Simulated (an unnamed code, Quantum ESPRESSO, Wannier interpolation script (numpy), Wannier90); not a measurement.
# free-standing triangular Ni monolayer, spacing 2.976 A: intrinsic Hall effects, part 2 of 3

How large a transverse current does the Berry curvature of free-standing triangular Ni monolayer, spacing 2.976 A drive, and how does it follow the filling?

Quantum ESPRESSO and Wannier90; PBE, plane waves, spinors with spin–orbit coupling; Wannier interpolation.

So far. Step 2 (The state with spin–orbit coupling): The run ends ferromagnetic, in the typed pattern.

## 7. Check of the interpolation

Level of this step: PBE plane-wave DFT on spinors with spin-orbit coupling, PseudoDojo norm-conserving fully relativistic potentials; Wannier interpolation (Wannier90).

Before any sum the model is held against the path.

Contents of w.win:

```
(the same file with)
geninterp = true
```

Launch:

```console
> OMP_NUM_THREADS=1 postw90.x w > geninterp.out
```

The program printed:

```text
[excerpt: banners, tables of k-points and intermediate centres left out]
                                    SYSTEM
                                    ------
                              Lattice Vectors (Ang)
                    a_1     2.976000   0.000000   0.000000
                    a_2    -1.488000   2.577292   0.000000
                    a_3     0.000000   0.000000  14.000000
                   Unit Cell Volume:     107.38029  (Ang^3)
                        Reciprocal-Space Vectors (Ang^-1)
                    b_1     2.111285   1.218951  -0.000000
                    b_2     0.000000   2.437902   0.000000
                    b_3     0.000000  -0.000000   0.448799
 *----------------------------------------------------------------------------*
 |   Site       Fractional Coordinate          Cartesian Coordinate (Ang)     |
 +----------------------------------------------------------------------------+
 | ni   1   0.00000   0.00000   0.50000   |    0.00000   0.00000   7.00000    |
 *----------------------------------------------------------------------------*
 *-------------------------------- POSTW90 -----------------------------------*
 |  Number of Wannier Functions               :                18             |
 |  Number of electrons per state             :                 1             |
 |  Scissor shift applied to conduction bands :             0.000             |
 |  Number of valence bands                   :       not defined             |
 |  Fermi energy (eV)                         :             0.000             |
 |  Output verbosity (1=low, 5=high)          :                 1             |
 |  Timing Level (1=low, 5=high)              :                 1             |
 |  Optimisation (0=memory, 3=speed)          :                 3             |
[... cut ...]
 *----------------------------------------------------------------------------*
 *----------------------------------------------------------------------------*
 *------------------------Generic Band Interpolation--------------------------*
 |  Compute Properties at given k-points      :                 T             |
 |  Calculate band gradients                  :                 F             |
 |  Write data into a single file             :                 T             |
 *----------------------------------------------------------------------------*
 *---------------------------------- K-MESH ----------------------------------*
 +----------------------------------------------------------------------------+
 |                    Distance to Nearest-Neighbour Shells                    |
 |                    ------------------------------------                    |
 |          Shell             Distance (Ang^-1)          Multiplicity         |
 |          -----             -----------------          ------------         |
 +----------------------------------------------------------------------------+
 | The b-vectors are chosen automatically                                     |
 | The following shells are used:                       1,  2                 |
 +----------------------------------------------------------------------------+
 |                        Shell   # Nearest-Neighbours                        |
 |                        -----   --------------------                        |
 |                          1               2                                 |
 |                          2               6                                 |
 +----------------------------------------------------------------------------+
 | Completeness relation is fully satisfied [Eq. (B1), PRB 56, 12847 (1997)]  |
 +----------------------------------------------------------------------------+
 |                  b_k Vectors (Ang^-1) and Weights (Ang^2)                  |
 |                  ----------------------------------------                  |
 |            No.         b_k(x)      b_k(y)      b_k(z)        w_b           |
 |            ---        --------------------------------     --------        |
 +----------------------------------------------------------------------------+
 |                           b_k Directions (Ang^-1)                          |
 |                           -----------------------                          |
 |            No.           x           y           z                         |
 |            ---        --------------------------------                     |
 +----------------------------------------------------------------------------+
 Reading restart information from file w.chk :
 written on   at 21:22:52 ... done
 *---------------------------------------------------------------------------*
 |                      Generic Band Interpolation routines                  |
 *---------------------------------------------------------------------------*
 |                                All done.                                  |
 *---------------------------------------------------------------------------*
 All done: postw90 exiting
```

Wannier model against the run's bands. The electronic bands at the labelled points (eV, zero at the Fermi level; # counts the bands kept):

```csv
point,#7,#8,#9,#10,#11,#12,#13,#14
Γ,-0.92,-0.52,-0.37,-0.36,0.04,0.13,1.65,1.70
halfway,-1.02,-0.61,-0.44,-0.18,-0.07,0.02,3.86,4.00
M,-0.70,-0.05,0.00,0.33,2.29,2.29,3.46,3.88
halfway,-0.63,-0.18,-0.13,0.01,3.02,3.15,3.82,4.18
K,-0.56,-0.47,-0.40,0.03,4.90,5.18,5.30,5.34
halfway,-0.82,-0.73,-0.49,-0.14,-0.04,0.16,5.00,5.15
Γ,-0.92,-0.52,-0.37,-0.36,0.04,0.13,1.65,1.70
```

The same for DFT:

| point | #7 | #8 | #9 | #10 | #11 | #12 | #13 | #14 |
| --- | --- | --- | --- | --- | --- | --- | --- | --- |
| Γ | -0.92 | -0.52 | -0.37 | -0.36 | 0.04 | 0.13 | 1.65 | 1.70 |
| M | -0.70 | -0.05 | 0.00 | 0.33 | 2.06 | 2.07 | 3.33 | 3.73 |
| K | -0.56 | -0.47 | -0.40 | 0.02 | 4.66 | 4.76 | 4.80 | 4.94 |
| Γ | -0.92 | -0.52 | -0.37 | -0.36 | 0.04 | 0.13 | 1.65 | 1.70 |

Numbers from this step:

```
miss along the path near the Fermi energy, r.m.s.  : 0.0082 eV
miss along the path near the Fermi energy, largest : 0.1042 eV
```

## 8. Hall conductivity by postw90

postw90 sums the same curvature point by point at zero temperature, here on a coarse mesh as a check of size and sign.

Contents of w.win:

```
(the same file with)
berry = true
berry_task = ahc
berry_kmesh = 60 60 1
berry_curv_adpt_kmesh = 3
berry_curv_adpt_kmesh_thresh = 200
fermi_energy_min = -3.4591
fermi_energy_max = -1.4591
fermi_energy_step = 0.1
```

Launch:

```console
> OMP_NUM_THREADS=1 mpirun -n 2 postw90.x w > ahc.out
```

The program printed:

```text
[excerpt: banners, tables of k-points and intermediate centres left out]
                                    SYSTEM
                                    ------
                              Lattice Vectors (Ang)
                    a_1     2.976000   0.000000   0.000000
                    a_2    -1.488000   2.577292   0.000000
                    a_3     0.000000   0.000000  14.000000
                   Unit Cell Volume:     107.38029  (Ang^3)
                        Reciprocal-Space Vectors (Ang^-1)
                    b_1     2.111285   1.218951  -0.000000
                    b_2     0.000000   2.437902   0.000000
                    b_3     0.000000  -0.000000   0.448799
 *----------------------------------------------------------------------------*
 |   Site       Fractional Coordinate          Cartesian Coordinate (Ang)     |
 +----------------------------------------------------------------------------+
 | ni   1   0.00000   0.00000   0.50000   |    0.00000   0.00000   7.00000    |
 *----------------------------------------------------------------------------*
 *-------------------------------- POSTW90 -----------------------------------*
 |  Number of Wannier Functions               :                18             |
 |  Number of electrons per state             :                 1             |
 |  Scissor shift applied to conduction bands :             0.000             |
 |  Number of valence bands                   :       not defined             |
 |  Fermi energy     :      21 steps from   -3.459 to   -1.459 eV             |
 |  Output verbosity (1=low, 5=high)          :                 1             |
 |  Timing Level (1=low, 5=high)              :                 1             |
 |  Optimisation (0=memory, 3=speed)          :                 3             |
[... cut ...]
 ==========    -0.0000     0.0000   141.6427
 Fermi energy (ev):   -2.4591
  Points triggering refinement:   18( 0.50%)
 AHC (S/cm)       x          y          z
 ==========    -0.0000    -0.0000   820.7717
 Fermi energy (ev):   -2.3591
  Points triggering refinement:    6( 0.17%)
 AHC (S/cm)       x          y          z
 ==========     0.0000    -0.0000   291.3432
 Fermi energy (ev):   -2.2591
  Points triggering refinement:    6( 0.17%)
 AHC (S/cm)       x          y          z
 ==========     0.0000    -0.0000   491.1140
 Fermi energy (ev):   -2.1591
  Points triggering refinement:    6( 0.17%)
 AHC (S/cm)       x          y          z
 ==========     0.0000    -0.0000   384.9323
 Fermi energy (ev):   -2.0591
  Points triggering refinement:    0( 0.00%)
 AHC (S/cm)       x          y          z
 ==========     0.0000     0.0000   128.5703
 Fermi energy (ev):   -1.9591
  Points triggering refinement:    0( 0.00%)
 AHC (S/cm)       x          y          z
 ==========     0.0000     0.0000    97.2389
 Fermi energy (ev):   -1.8591
  Points triggering refinement:    0( 0.00%)
 AHC (S/cm)       x          y          z
 ==========     0.0000     0.0000    67.8260
 Fermi energy (ev):   -1.7591
  Points triggering refinement:    0( 0.00%)
 AHC (S/cm)       x          y          z
 ==========     0.0000     0.0000    47.9371
 Fermi energy (ev):   -1.6591
  Points triggering refinement:    0( 0.00%)
 AHC (S/cm)       x          y          z
 ==========     0.0000     0.0000    41.3015
 Fermi energy (ev):   -1.5591
  Points triggering refinement:    0( 0.00%)
 AHC (S/cm)       x          y          z
 ==========     0.0000     0.0000    29.6327
 Fermi energy (ev):   -1.4591
  Points triggering refinement:    0( 0.00%)
 AHC (S/cm)       x          y          z
 ==========     0.0000     0.0000    25.7505
 All done: postw90 exiting
```

T = 0 K, mesh [60, 60, 1]. Anomalous Hall conductivity, xy against shift of the Fermi energy, zero at the Fermi energy typed for the model:

```
shift of the Fermi energy (eV)  anomalous Hall conductivity, xy (e²/h)
                        -1.000                                   -2.22
                        -0.900                                   -1.50
                        -0.800                                   -2.87
                        -0.700                                    -0.7
                        -0.600                                   -0.25
                        -0.500                                   -1.36
                        -0.400                                   -1.72
                        -0.300                                   -1.07
                        -0.200                                   0.027
                        -0.100                                   0.512
                         0.000                                    2.97
                         0.100                                    1.05
                         0.200                                    1.77
                         0.300                                    1.39
                         0.400                                   0.465
                         0.500                                   0.351
                         0.600                                   0.245
                         0.700                                   0.173
                         0.800                                   0.149
                         0.900                                   0.107
                         1.000                                   0.093
```

The scan is centred on the Fermi energy typed for the model. At zero temperature and on this coarse mesh it is a rough check: at zero shift it gives 2.966 against 2.689 from the script's dense sum.

[end of part 2 of 3]

[Logs and program files are shortened in this print: banners, set-up blocks, solver, clock and traceback lines can be left out without a mark of their own.]

[Logs are printed without paths, hosts, clocks, repeated set-up lines and the standing remarks that a program may print on its own settings, such as how far it seeks lower states.]

[Hosts, paths, dates, database ids (printed as entryN), source tags and the programs' standing remarks are cut or masked in the printed files.]

[Where a cell is said to come from a database of computed structures, the database is the Materials Project.]

[Lattice constants of own cells that a recipe calls measured were typed without a cited source.]

[This study's Quantum ESPRESSO runs used version 7.5.]
